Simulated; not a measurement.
# (PbS)3(AgBr)1 [001] superlattice, started as rocksalt type: from the cell to its phonons

Task: relax (PbS)3(AgBr)1 [001] superlattice, started as rocksalt type, then find its harmonic phonons.

Main program and level: unnamed code; DFT PBEsol, scalar-relativistic, plane waves, PAW.

The structure was built from a prototype and need not be the compound's stable phase.

### Step 1. The structure

The structure is tetragonal, space group P4/mmm (No. 123). The conventional cell has a = 4.170 Å, b = 4.170 Å, c = 11.795 Å, α = 90.00°, β = 90.00°, γ = 90.00°. Nearest to Ag lie 2 S at 2.95 Å and 4 Br at 2.95 Å. Br has 2 Pb at 2.95 Å and 4 Ag at 2.95 Å nearest. Nearest to Pb lie 5 S at 2.95 Å and 1 Br at 2.95 Å. Pb has 6 S at 2.95 Å nearest. S has 5 Pb at 2.95 Å and 1 Ag at 2.95 Å nearest. Nearest to S lie 6 Pb at 2.95 Å. Farther neighbours and most contacts between anions are not listed.

Coordinates:

```cif
data_structure
_symmetry_space_group_name_H-M 'P4/mmm'
_symmetry_Int_Tables_number 123
_cell_length_a 4.1702
_cell_length_b 4.1702
_cell_length_c 11.7950
_cell_angle_alpha 90.000
_cell_angle_beta 90.000
_cell_angle_gamma 90.000
_cell_volume 205.12
loop_
_atom_site_label
_atom_site_type_symbol
_atom_site_symmetry_multiplicity
_atom_site_Wyckoff_symbol
_atom_site_fract_x
_atom_site_fract_y
_atom_site_fract_z
_atom_site_occupancy
Ag1 Ag 1 d 0.50000 0.50000 0.50000 1
Br1 Br 1 b 0.00000 0.00000 0.50000 1
Pb1 Pb 2 g 0.00000 0.00000 0.75000 1
Pb2 Pb 1 c 0.50000 0.50000 0.00000 1
S1 S 2 h 0.50000 0.50000 0.75000 1
S2 S 1 a 0.00000 0.00000 0.00000 1
```

### Step 2. Bringing the structure to rest, smearing width 0.02 eV

Harmonic phonons are second derivatives at a point where the forces vanish, and they are wanted at zero stress, so atoms and cell are relaxed first.

input.yaml

```yaml
crystal:
  lattice:
    - [2.94875, 2.94875, 0.0]
    - [-2.94875, 2.94875, 0.0]
    - [0.0, 0.0, 11.795]
  atoms:
    - { symbol: Ag, position: [0.5, 0.5, 0.75] }
    - { symbol: Br, position: [0.0, 0.0, 0.75] }
    - { symbol: Pb, position: [0.0, 0.0, 0.0] }
    - { symbol: Pb, position: [0.5, 0.5, 0.25] }
    - { symbol: Pb, position: [0.0, 0.0, 0.5] }
    - { symbol: S, position: [0.5, 0.5, 0.0] }
    - { symbol: S, position: [0.0, 0.0, 0.25] }
    - { symbol: S, position: [0.5, 0.5, 0.5] }
kpoints:
  mp_grid: { grid: [8, 8, 4] }
hamiltonian:
  xc: pbesol
scf:
  occupations: { method: gaussian, width: 0.02 }
output:
  forces: true
  stress: true
  eigenvalues: true
relax:
  adjacent_minimum: "off"
  f_tol: 0.005
  max_steps: 80
  cell: { stress_tol: 0.05 }
```

Launch:

```bash
dft run input.yaml --threads 8 --pin off --max-ram 14336MiB --backend cpu --events-out ev --progress --plain --runs-dir out
```

Numbers of over 12 decimals in the logs are rounded to 6 here.

Log:

```text
Engine: dft, aarch64-unknown-linux-gnu
Pseudopotentials: kind: paw
Pseudopotential: Ag, paw, valence charge 19, recommended cutoff 420 eV (normal), Ag.paw
Pseudopotential: Br, paw, valence charge 7, recommended cutoff 420 eV (normal), Br.paw
Pseudopotential: Pb, paw, valence charge 14, recommended cutoff 420 eV (normal), Pb.paw
Pseudopotential: S, paw, valence charge 6, recommended cutoff 420 eV (normal), S.paw
Functional definition: PBEsol
  exchange = pbesol_x
  correlation = pbesol_c
Crystal: 8 atoms, lattice volume = 205.118 Å³
Basis set: ecut = 420 eV, 3959 PW (Γ), exchange–correlation on 60×60×160 points (8 copies of the dense FFT grid, shifted against one another)
Bands: 52, of which v1, the nominal top of the filled ones, is band 43 counted from 1 (42 counted from 0)
Symmetry: 16 space group operations
Space group: P4/mmm (ITA 123), of the structure as read, at distance tolerance 5.9e-5 Å
k-points: 45 of 256
Non-local potential: Ag, projectors of the file, l = 0: 3, l = 1: 2, l = 2: 2, l = 3: 1
Non-local potential: Br, projectors of the file, l = 0: 2, l = 1: 2, l = 2: 2
Non-local potential: Pb, projectors of the file, l = 0: 2, l = 1: 2, l = 2: 2, l = 3: 2
Non-local potential: S, projectors of the file, l = 0: 2, l = 1: 2, l = 2: 2
PAW form: soft (Blöchl's): semilocal exchange-correlation on the pseudo side does not see the compensation charge
PAW frozen core: Ag, regenerated for the run's functional, and the local potential with it (the file was generated under x = pbe(κ = 0.804, μ = 0.219515), c = pbe(β = 0.066725))
PAW frozen core: Br, regenerated for the run's functional, and the local potential with it (the file was generated under x = pbe(κ = 0.804, μ = 0.219515), c = pbe(β = 0.066725))
PAW frozen core: Pb, regenerated for the run's functional, and the local potential with it (the file was generated under x = pbe(κ = 0.804, μ = 0.219515), c = pbe(β = 0.066725))
PAW frozen core: S, regenerated for the run's functional, and the local potential with it (the file was generated under x = pbe(κ = 0.804, μ = 0.219515), c = pbe(β = 0.066725))
PAW one-centre angular grid: Ag, 590 points (default); XC on 64 Gauss nodes
PAW one-centre angular grid: Br, 110 points (default); XC on 64 Gauss nodes
PAW one-centre angular grid: Pb, 590 points (default); XC on 64 Gauss nodes
PAW one-centre angular grid: S, 110 points (default); XC on 64 Gauss nodes
Initial density: superposition of atomic densities (neutral atoms: chi_scale 0, normalization atom), corrected by the library's trained network
Initial wavefunctions: pseudopotential atomic-orbital guess
Functional: x = pbesol(κ = 0.804, μ = 0.123457), c = pbesol(β = 0.046)
SCF iter   1: F=—  HF=-48181.767999 eV  |F-HF|=—  |Δ(HF+E_count)|=         —  Δρ=4.71e-3  dr2=7.95e-2  ethr=1.77e-3  ⟨swp⟩=8.1  Hψ=10090  notcnv=0  defer=4
preconditioner: auto → Resta (q_TF=auto, 2.360 Å⁻¹)  ε∞=4.2  [insulator: Δε(μ)=0.392 eV  Ē_g=12.806 eV  σ=0.020 eV  W_gap=1.00  n_scr=48 (ndim 8)  ℏωp=22.9 eV  f_vac=0.005  D(μ)=0.00/eV (n_scr^D=0)  ε∞_Penn≈4.2]
SCF iter   2: F=—  HF=-48181.750585 eV  |F-HF|=—  |Δ(HF+E_count)|=   1.74e-2  Δρ=1.51e-3  dr2=6.34e-3  ethr=9.25e-5  ⟨swp⟩=2.3  Hψ=3958  notcnv=0  defer=156
SCF iter   3: F=—  HF=-48181.749056 eV  |F-HF|=—  |Δ(HF+E_count)|=   1.53e-3  Δρ=5.40e-4  dr2=8.48e-4  ethr=7.37e-6  ⟨swp⟩=2.0  Hψ=3115  notcnv=0  defer=156
SCF iter   4: F=—  HF=-48181.748955 eV  |F-HF|=—  |Δ(HF+E_count)|=   1.01e-4  Δρ=2.14e-4  dr2=1.08e-4  ethr=9.86e-7  ⟨swp⟩=2.5  Hψ=3541  notcnv=0  defer=156
SCF iter   5: F=—  HF=-48181.748963 eV  |F-HF|=—  |Δ(HF+E_count)|=   7.38e-6  Δρ=6.14e-5  dr2=9.21e-6  ethr=1.26e-7  ⟨swp⟩=2.1  Hψ=3447  notcnv=0  defer=156
SCF iter   6: F=—  HF=-48181.749140 eV  |F-HF|=—  |Δ(HF+E_count)|=   1.77e-4  Δρ=1.54e-5  dr2=5.14e-7  ethr=1.07e-8  ⟨swp⟩=2.0  Hψ=3099  notcnv=0  defer=156
SCF iter   7: F=-48181.749140 eV  HF=-48181.749140 eV  |F-HF|=2.39e-8  |Δ(HF+E_count)|=   5.23e-7  Δρ=5.14e-6  dr2=7.14e-8  ethr=1.16e-10  ⟨swp⟩=10.9  Hψ=12198  notcnv=0
SCF 1 converged in 7 iterations: F = -48181.749140 eV  dr2 = 7.14e-8
  greatest PAW one-centre occupation: 1.001 electrons in one spin orbital (limit 2), on the Ag atom at site 0 (counted from 0), in its partial waves of l = 0
relax step   1: F+E_penalty+E_count = -48181.74914035 eV  Δ(F+E_penalty+E_count) = +0.000e0 eV  max|allowed force component| = 5.620e-1 eV/Å  Δτ_max = 0.0000 Å  P = -0.823 GPa  Ω = 205.118 Å³  (7 SCF iters, dr2 threshold 1.00e-7 eV, accepted)
Crystal: 8 atoms, lattice volume = 199.780 Å³
Basis set: ecut = 420 eV, 3887 PW (Γ), exchange–correlation on 60×60×160 points (8 copies of the dense FFT grid, shifted against one another)
Initial density: handed on by an earlier stage of this run
Initial wavefunctions: those handed on with the density
iter 1 solved again at ethr=4.87e-4 eV; its pass at ethr=3.10e-3 eV (dr2=4.19e-1 eV) is discarded
SCF iter   1: F=—  HF=-48181.845036 eV  |F-HF|=—  |Δ(HF+E_count)|=         —  Δρ=4.16e-3  dr2=4.18e-1  ethr=4.87e-4  ⟨swp⟩=1.6  Hψ=12407  notcnv=0
preconditioner: auto → Resta (q_TF=auto, 2.371 Å⁻¹)  ε∞=4.3  [insulator: Δε(μ)=0.119 eV  Ē_g=12.857 eV  σ=0.020 eV  W_gap=1.00  n_scr=48 (ndim 8)  ℏωp=23.2 eV  f_vac=0.003  D(μ)=0.00/eV (n_scr^D=0)  ε∞_Penn≈4.3]
SCF iter   2: F=—  HF=-48181.783035 eV  |F-HF|=—  |Δ(HF+E_count)|=   6.20e-2  Δρ=2.64e-3  dr2=2.07e-2  ethr=4.86e-4  ⟨swp⟩=3.4  Hψ=3354  notcnv=0
SCF iter   3: F=—  HF=-48181.778249 eV  |F-HF|=—  |Δ(HF+E_count)|=   4.79e-3  Δρ=1.31e-3  dr2=4.58e-3  ethr=2.40e-5  ⟨swp⟩=2.4  Hψ=3598  notcnv=0  defer=114
SCF iter   4: F=—  HF=-48181.777303 eV  |F-HF|=—  |Δ(HF+E_count)|=   9.46e-4  Δρ=2.77e-4  dr2=1.82e-4  ethr=5.32e-6  ⟨swp⟩=2.2  Hψ=3532  notcnv=0  defer=114
SCF iter   5: F=—  HF=-48181.777440 eV  |F-HF|=—  |Δ(HF+E_count)|=   1.36e-4  Δρ=1.26e-4  dr2=2.66e-5  ethr=2.12e-7  ⟨swp⟩=2.2  Hψ=4120  notcnv=0  defer=114
SCF iter   6: F=—  HF=-48181.777446 eV  |F-HF|=—  |Δ(HF+E_count)|=   6.52e-6  Δρ=2.17e-5  dr2=1.35e-6  ethr=3.09e-8  ⟨swp⟩=2.0  Hψ=4114  notcnv=0  defer=114
SCF iter   7: F=-48181.777447 eV  HF=-48181.777447 eV  |F-HF|=4.18e-8  |Δ(HF+E_count)|=   9.95e-7  Δρ=5.61e-6  dr2=7.61e-8  ethr=9.30e-10  ⟨swp⟩=10.8  Hψ=10791  notcnv=0
SCF 2 converged in 7 iterations: F = -48181.777447 eV  dr2 = 7.61e-8
relax step   2: F+E_penalty+E_count = -48181.77744712 eV  Δ(F+E_penalty+E_count) = -2.831e-2 eV  max|allowed force component| = 7.449e-1 eV/Å  Δτ_max = 0.1636 Å  P = +0.413 GPa  Ω = 199.780 Å³  energy of the carried Pulay correction = +5.750e-4 eV  (7 SCF iters, dr2 threshold 8.00e-7 eV, accepted)
Crystal: 8 atoms, lattice volume = 200.636 Å³
iter 1 solved again at ethr=6.87e-5 eV; its pass at ethr=3.10e-3 eV (dr2=5.91e-2 eV) is discarded
SCF iter   1: F=—  HF=-48181.869934 eV  |F-HF|=—  |Δ(HF+E_count)|=         —  Δρ=2.16e-3  dr2=6.05e-2  ethr=6.87e-5  ⟨swp⟩=2.8  Hψ=10726  notcnv=0
preconditioner: auto → Resta (q_TF=auto, 2.369 Å⁻¹)  ε∞=4.3  [insulator: Δε(μ)=0.031 eV  Ē_g=12.810 eV  σ=0.020 eV  W_gap=0.72  n_scr=48 (ndim 8)  ℏωp=23.2 eV  f_vac=0.001  D(μ)=0.49/eV (n_scr^D=2)  ε∞_Penn≈4.3]
SCF iter   2: F=—  HF=-48181.862776 eV  |F-HF|=—  |Δ(HF+E_count)|=   7.16e-3  Δρ=1.25e-3  dr2=1.27e-2  ethr=6.87e-5  ⟨swp⟩=2.9  Hψ=2973  notcnv=0
preconditioner: auto → Kerker (q_TF=auto, 2.369 Å⁻¹)  [metal: Δε(μ)=0.010 eV  Ē_g=12.821 eV  σ=0.020 eV  W_gap=0.27  n_scr=48 (ndim 8)  ℏωp=23.2 eV  f_vac=0.001  D(μ)=0.83/eV (n_scr^D=2)]
SCF iter   3: F=—  HF=-48181.860737 eV  |F-HF|=—  |Δ(HF+E_count)|=   2.04e-3  Δρ=4.94e-4  dr2=9.94e-4  ethr=1.48e-5  ⟨swp⟩=2.9  Hψ=3219  notcnv=0
SCF iter   4: F=—  HF=-48181.860520 eV  |F-HF|=—  |Δ(HF+E_count)|=   2.17e-4  Δρ=1.17e-4  dr2=3.96e-5  ethr=1.16e-6  ⟨swp⟩=2.0  Hψ=3355  notcnv=0
SCF iter   5: F=—  HF=-48181.860665 eV  |F-HF|=—  |Δ(HF+E_count)|=   1.45e-4  Δρ=3.09e-5  dr2=3.63e-6  ethr=4.61e-8  ⟨swp⟩=2.2  Hψ=4074  notcnv=0
SCF iter   6: F=-48181.860665 eV  HF=-48181.860665 eV  |F-HF|=2.00e-7  |Δ(HF+E_count)|=   3.48e-7  Δρ=1.31e-5  dr2=5.36e-7  ethr=9.30e-10  ⟨swp⟩=8.4  Hψ=11215  notcnv=0
SCF 3 converged in 6 iterations: F = -48181.860665 eV  dr2 = 5.36e-7
relax step   3: F+E_penalty+E_count = -48181.86066514 eV  Δ(F+E_penalty+E_count) = -8.322e-2 eV  max|allowed force component| = 6.460e-2 eV/Å  Δτ_max = 0.1044 Å  P = +0.079 GPa  Ω = 200.636 Å³  energy of the carried Pulay correction = +4.817e-4 eV  (6 SCF iters, dr2 threshold 8.00e-7 eV, accepted)
[...]
relax step   4: F+E_penalty+E_count = -48181.86525520 eV  Δ(F+E_penalty+E_count) = -4.590e-3 eV  max|allowed force component| = 3.640e-2 eV/Å  Δτ_max = 0.0245 Å  P = +0.092 GPa  Ω = 200.471 Å³  energy of the carried Pulay correction = +4.996e-4 eV  (5 SCF iters, dr2 threshold 2.72e-7 eV, accepted)
[...]
relax step   5: F+E_penalty+E_count = -48181.86596169 eV  Δ(F+E_penalty+E_count) = -7.065e-4 eV  max|allowed force component| = 2.636e-3 eV/Å  Δτ_max = 0.0152 Å  P = -0.007 GPa  Ω = 200.757 Å³  energy of the carried Pulay correction = +4.685e-4 eV  (6 SCF iters, dr2 threshold 8.28e-8 eV, accepted)
Initial wavefunctions: pseudopotential atomic-orbital guess (no wavefunctions were taken with the density)
iter 1 solved again at ethr=2.17e-7 eV; its pass at ethr=3.10e-3 eV (dr2=1.87e-4 eV) is discarded
SCF iter   1: F=—  HF=-48181.865347 eV  |F-HF|=—  |Δ(HF+E_count)|=         —  Δρ=2.92e-5  dr2=3.10e-7  ethr=2.17e-7  ⟨swp⟩=4.4  Hψ=17337  notcnv=0
preconditioner: auto → Resta (q_TF=auto, 2.369 Å⁻¹)  ε∞=4.3  [insulator: Δε(μ)=0.028 eV  Ē_g=12.821 eV  σ=0.020 eV  W_gap=0.68  n_scr=48 (ndim 8)  ℏωp=23.1 eV  f_vac=0.001  D(μ)=0.54/eV (n_scr^D=2)  ε∞_Penn≈4.3]
SCF iter   2: F=—  HF=-48181.865479 eV  |F-HF|=—  |Δ(HF+E_count)|=   1.32e-4  Δρ=1.42e-5  dr2=7.68e-8  ethr=3.61e-10  ⟨swp⟩=2.8  Hψ=4732  notcnv=0
SCF iter   3: F=—  HF=-48181.865479 eV  |F-HF|=—  |Δ(HF+E_count)|=   6.49e-8  Δρ=3.74e-6  dr2=9.41e-9  ethr=8.93e-11  ⟨swp⟩=3.0  Hψ=4465  notcnv=0
SCF iter   4: F=—  HF=-48181.865479 eV  |F-HF|=—  |Δ(HF+E_count)|=   2.31e-9  Δρ=7.76e-7  dr2=6.18e-10  ethr=1.09e-11  ⟨swp⟩=2.0  Hψ=4270  notcnv=0
SCF iter   5: F=—  HF=-48181.865479 eV  |F-HF|=—  |Δ(HF+E_count)|=  2.76e-10  Δρ=1.34e-7  dr2=9.15e-11  ethr=1.00e-12  ⟨swp⟩=6.0  Hψ=9746  notcnv=0
SCF iter   6: F=-48181.865479 eV  HF=-48181.865479 eV  |F-HF|=7.28e-12  |Δ(HF+E_count)|=  2.91e-11  Δρ=6.61e-8  dr2=1.10e-11  ethr=1.00e-12  ⟨swp⟩=4.0  Hψ=7386  notcnv=0
SCF 6 converged in 6 iterations: F = -48181.865479 eV  dr2 = 1.10e-11
relax step   6: F+E_penalty+E_count = -48181.86547939 eV  Δ(F+E_penalty+E_count) = +4.823e-4 eV  max|allowed force component| = 2.617e-3 eV/Å  Δτ_max = 0.0000 Å  P = -0.007 GPa  Ω = 200.757 Å³  stress off target by 1.78e-2 GPa  SCF on the basis re-selected at this cell (its energy is not comparable with the rows above)  (6 SCF iters)
basis re-selected at this cell: Δ(F+E_penalty+E_count) = +4.823e-4 eV, ΔP = +0.000 GPa vs the last step (what re-selecting the basis moved, of the pressure what is left beyond the Pulay correction that the steps carried, after the strain that the cell walked since its last selection, with what the two solves' SCF thresholds leave and, on support functions, any second-order correction that the steps lacked; it is no m [...]
SCF converged after 6 iterations
Free energy (F): -48181.865479 eV
Harris-Foulkes:  -48181.865479 eV  (|F-HF|=7.28e-12)
Internal energy: -48181.865372 eV  (E = F + TS)
E sigma→0 (E₀):  -48181.865426 eV
Entropy (-TS):   -0.000107 eV (-0.013 meV/atom)
Fermi energy:    8.931701 eV
--- Per-component energies (eV) ---
  E_band       = -524.077505
  E_kinetic    = 1841.952450
  E_local      = -7315.003358  (includes V_loc(G=0)·N_el)
  E_nonlocal   = 1299.008784
  E_hartree    = 3041.708017
  E_xc         = -1390.316248
  E_vxc        = -997.506661  (∫ρ·V_xc dr)
  E_paw        = -38552.692193  (= ΣΔE_a)
  E_vpaw       = -1435.945221  (= ΣTr[D̂ρ^β])
  E_aug_tail   = 0.000442  (compensation charges beyond the density's cutoff)
  E_ewald      = -7107.310474
  E_core_change = 0.787207  (= ΣΔE_core)
  E_smearing   = -0.000107  (= −TS)
  E_closure    = 0.000000  (closes the sum)
  Σ components = -48181.865479   (vs F -48181.865479, Δ=0.00e0)
--- Forces (eV/Å), atoms counted from 1 ---
  atom   1  Ag     0.00000000    -0.00000000     0.00000000
  atom   2  Br     0.00000000     0.00000000     0.00000000
  atom   3  Pb     0.00000000     0.00000000     0.00261742
  atom   4  Pb     0.00000000    -0.00000000     0.00000000
  atom   5  Pb    -0.00000000     0.00000000    -0.00261742
  atom   6  S     -0.00000000     0.00000000    -0.00194398
  atom   7  S      0.00000000     0.00000000     0.00000000
  atom   8  S      0.00000000     0.00000000     0.00194398
  max |Σ_I F_I| component: 1.26e-18 eV/Å
--- Stress (GPa, compression-positive) ---
       -0.017830       0.000000       0.000000
        0.000000      -0.017830      -0.000000
        0.000000      -0.000000       0.016104
  P = ⅓ Tr σ = -0.0065 GPa (-0.065 kbar)
--- Band table (eV; the first three rows and the last of 45) ---
  k-point 0: bands = [... 39 lower, 6.3835, 6.3835, 6.5002, 6.7328, 10.0470, 11.4365, 11.5705, 12.4331, ... 5 higher]
  k-point 1: bands = [... 39 lower, 6.4096, 6.4096, 6.6345, 6.9234, 10.0301, 11.1507, 12.4409, 12.4583, ... 5 higher]
  k-point 2: bands = [... 39 lower, 6.4304, 6.4304, 6.7029, 7.1632, 9.6833, 12.1722, 12.3335, 12.4490, ... 5 higher]
  k-point 44: bands = [... 39 lower, 5.6216, 5.8927, 6.4161, 6.8070, 9.9586, 12.2692, 12.2692, 12.5288, ... 5 higher]
--- Relaxed structure (5 steps of the walk, 5 accepted, 1 SCFs on fresh bases) ---
  F+E_penalty+E_count = -48181.86547939 eV   max|allowed force component| = 2.617e-3 eV/Å   (the final SCF, on the basis selected at the relaxed cell)
  cell:  # Å, volume = 200.7570 Å³
    - [2.939507, 2.939507, 0.0]
    - [-2.939507, 2.939507, 0.0]
    - [0.0, 0.0, 11.616938]
  atoms:
    - { symbol: Ag, position: [0.500000, 0.500000, 0.75] }
    - { symbol: Br, position: [0, 0, 0.75] }
    - { symbol: Pb, position: [0, 0, 0.00363549] }
    - { symbol: Pb, position: [0.500000, 0.500000, 0.25] }
    - { symbol: Pb, position: [0, 0, 0.496365] }
    - { symbol: S, position: [0.500000, 0.500000, -0.014108] }
    - { symbol: S, position: [0, 0, 0.25] }
    - { symbol: S, position: [0.500000, 0.500000, 0.514108] }
```

It took 23 s on 8 threads of Arm Neoverse V2, shared host; peak memory 1 GiB; 2.9 min of CPU time.

The steps of the relaxation:

| step | energy less that of the first step (eV) | largest force component (eV/Å) | pressure (GPa) | volume (Å³) |
| --- | --- | --- | --- | --- |
| 1 | 0.0000 | 0.5620 | -0.82 | 205.12 |
| 2 | -0.0283 | 0.7449 | 0.41 | 199.78 |
| 3 | -0.1115 | 0.0646 | 0.08 | 200.64 |
| 4 | -0.1161 | 0.0364 | 0.09 | 200.47 |
| 5 | -0.1168 | 0.0026 | -0.01 | 200.76 |
| 6* | -0.1163 | 0.0026 | -0.01 | 200.76 |

Relaxation steps marked * repeat the geometry before them on a plane-wave basis chosen anew for their cell, so energy and pressure can jump there.

Forces are held to the 16 operations that the run works with; a distortion that breaks them can't arise in this run.

| conventional cell, symmetrised | before | after | change |
| --- | --- | --- | --- |
| a (Å) | 4.170 | 4.157 | -0.3 % |
| b (Å) | 4.170 | 4.157 | -0.3 % |
| c (Å) | 11.795 | 11.617 | -1.5 % |
| volume (Å³/atom) | 25.64 | 25.09 | -2.1 % |

The atoms that moved most (Å, as changes of fractional coordinates times the final cell):

| atom | dx | dy | dz | length |
| --- | --- | --- | --- | --- |
| S6 | 0.000 | 0.000 | -0.164 | 0.164 |
| S8 | 0.000 | 0.000 | 0.164 | 0.164 |
| Pb3 | 0.000 | 0.000 | 0.042 | 0.042 |
| Pb5 | 0.000 | 0.000 | -0.042 | 0.042 |

Numbers from this step:

```yaml
pressure: -0.006519 GPa
volume_per_atom: 25.09 Å³
gap_on_the_k_mesh: 0.02819 eV
direct_gap_on_mesh: 0.02819 eV
```

In this step the volume went from 25.64 to 25.09 Å³/atom.

### Step 3. Bringing the structure to rest, smearing width 0.1 eV

The relaxation is repeated from its end, on the mesh and smearing that suit the cell and gap now reached.

input.yaml

```yaml
crystal:
  lattice:
    - [2.9395073903, 2.9395073903, 0.0]
    - [-2.9395073903, 2.9395073903, 0.0]
    - [0.0, 0.0, 11.6169375529]
  atoms:
    - { symbol: Ag, position: [0.5, 0.5, 0.75] }
    - { symbol: Br, position: [0.0, 0.0, 0.75] }
    - { symbol: Pb, position: [0.0, 0.0, 0.0036354882] }
    - { symbol: Pb, position: [0.5, 0.5, 0.25] }
    - { symbol: Pb, position: [0.0, 0.0, 0.4963645118] }
    - { symbol: S, position: [0.5, 0.5, -0.0141084336] }
    - { symbol: S, position: [0.0, 0.0, 0.25] }
    - { symbol: S, position: [0.5, 0.5, 0.5141084336] }
kpoints:
  mp_grid: { grid: [8, 8, 4] }
hamiltonian:
  xc: pbesol
scf:
  occupations: { method: gaussian, width: 0.1 }
output:
  forces: true
  stress: true
  eigenvalues: true
  write_density: true
  write_potential: true
  elf: true
  volumetric_format: npy
relax:
  adjacent_minimum: "off"
  f_tol: 0.005
  max_steps: 80
  cell: { stress_tol: 0.05 }
```

Log:

```text
[...]
Crystal: 8 atoms, lattice volume = 200.757 Å³
Basis set: ecut = 420 eV, 3919 PW (Γ), exchange–correlation on 60×60×160 points (8 copies of the dense FFT grid, shifted against one another)
Bands: 52, of which v1, the nominal top of the filled ones, is band 43 counted from 1 (42 counted from 0)
Symmetry: 16 space group operations
[...]
k-points: 45 of 256
[...]
- [2.938798, 2.938798, 0.0]
    - [-2.938798, 2.938798, 0.0]
    - [0.0, 0.0, 11.617961]
  atoms:
    - { symbol: Ag, position: [0.5, 0.5, 0.750000] }
    - { symbol: Br, position: [0, 0, 0.750000] }
    - { symbol: Pb, position: [0, 0, 0.00369728] }
    - { symbol: Pb, position: [0.5, 0.5, 0.25] }
    - { symbol: Pb, position: [0, 0, 0.496303] }
    - { symbol: S, position: [0.5, 0.5, -0.014185] }
    - { symbol: S, position: [0, 0, 0.25] }
    - { symbol: S, position: [0.5, 0.5, 0.514185] }
[key lines of the parts left out:]
SCF converged after 5 iterations
Free energy (F): -48181.866135 eV
Fermi energy:    8.936876 eV
P = ⅓ Tr σ = 0.0008 GPa (0.008 kbar)
```

It took 16 s on 8 threads; peak memory 1 GiB.

Little changed from the start: no atom moved by 0.005 Å and no cell edge by 0.1 %.

This step gave:

```yaml
pressure: 7.51e-4 GPa
volume_per_atom: 25.08 Å³
gap_on_the_k_mesh: 0.02805 eV
direct_gap_on_mesh: 0.02805 eV
```

In this step the volume went from 25.09 to 25.08 Å³/atom.

(Part 1 of 2 ends here.)

[Logs are printed without paths, hosts, clocks, repeated set-up lines and the standing remarks that a program may print on its own settings, such as how far it seeks lower states.]

[Hosts, paths, dates, database ids (printed as entryN), source tags and the programs' standing remarks are cut or masked in the printed files.]
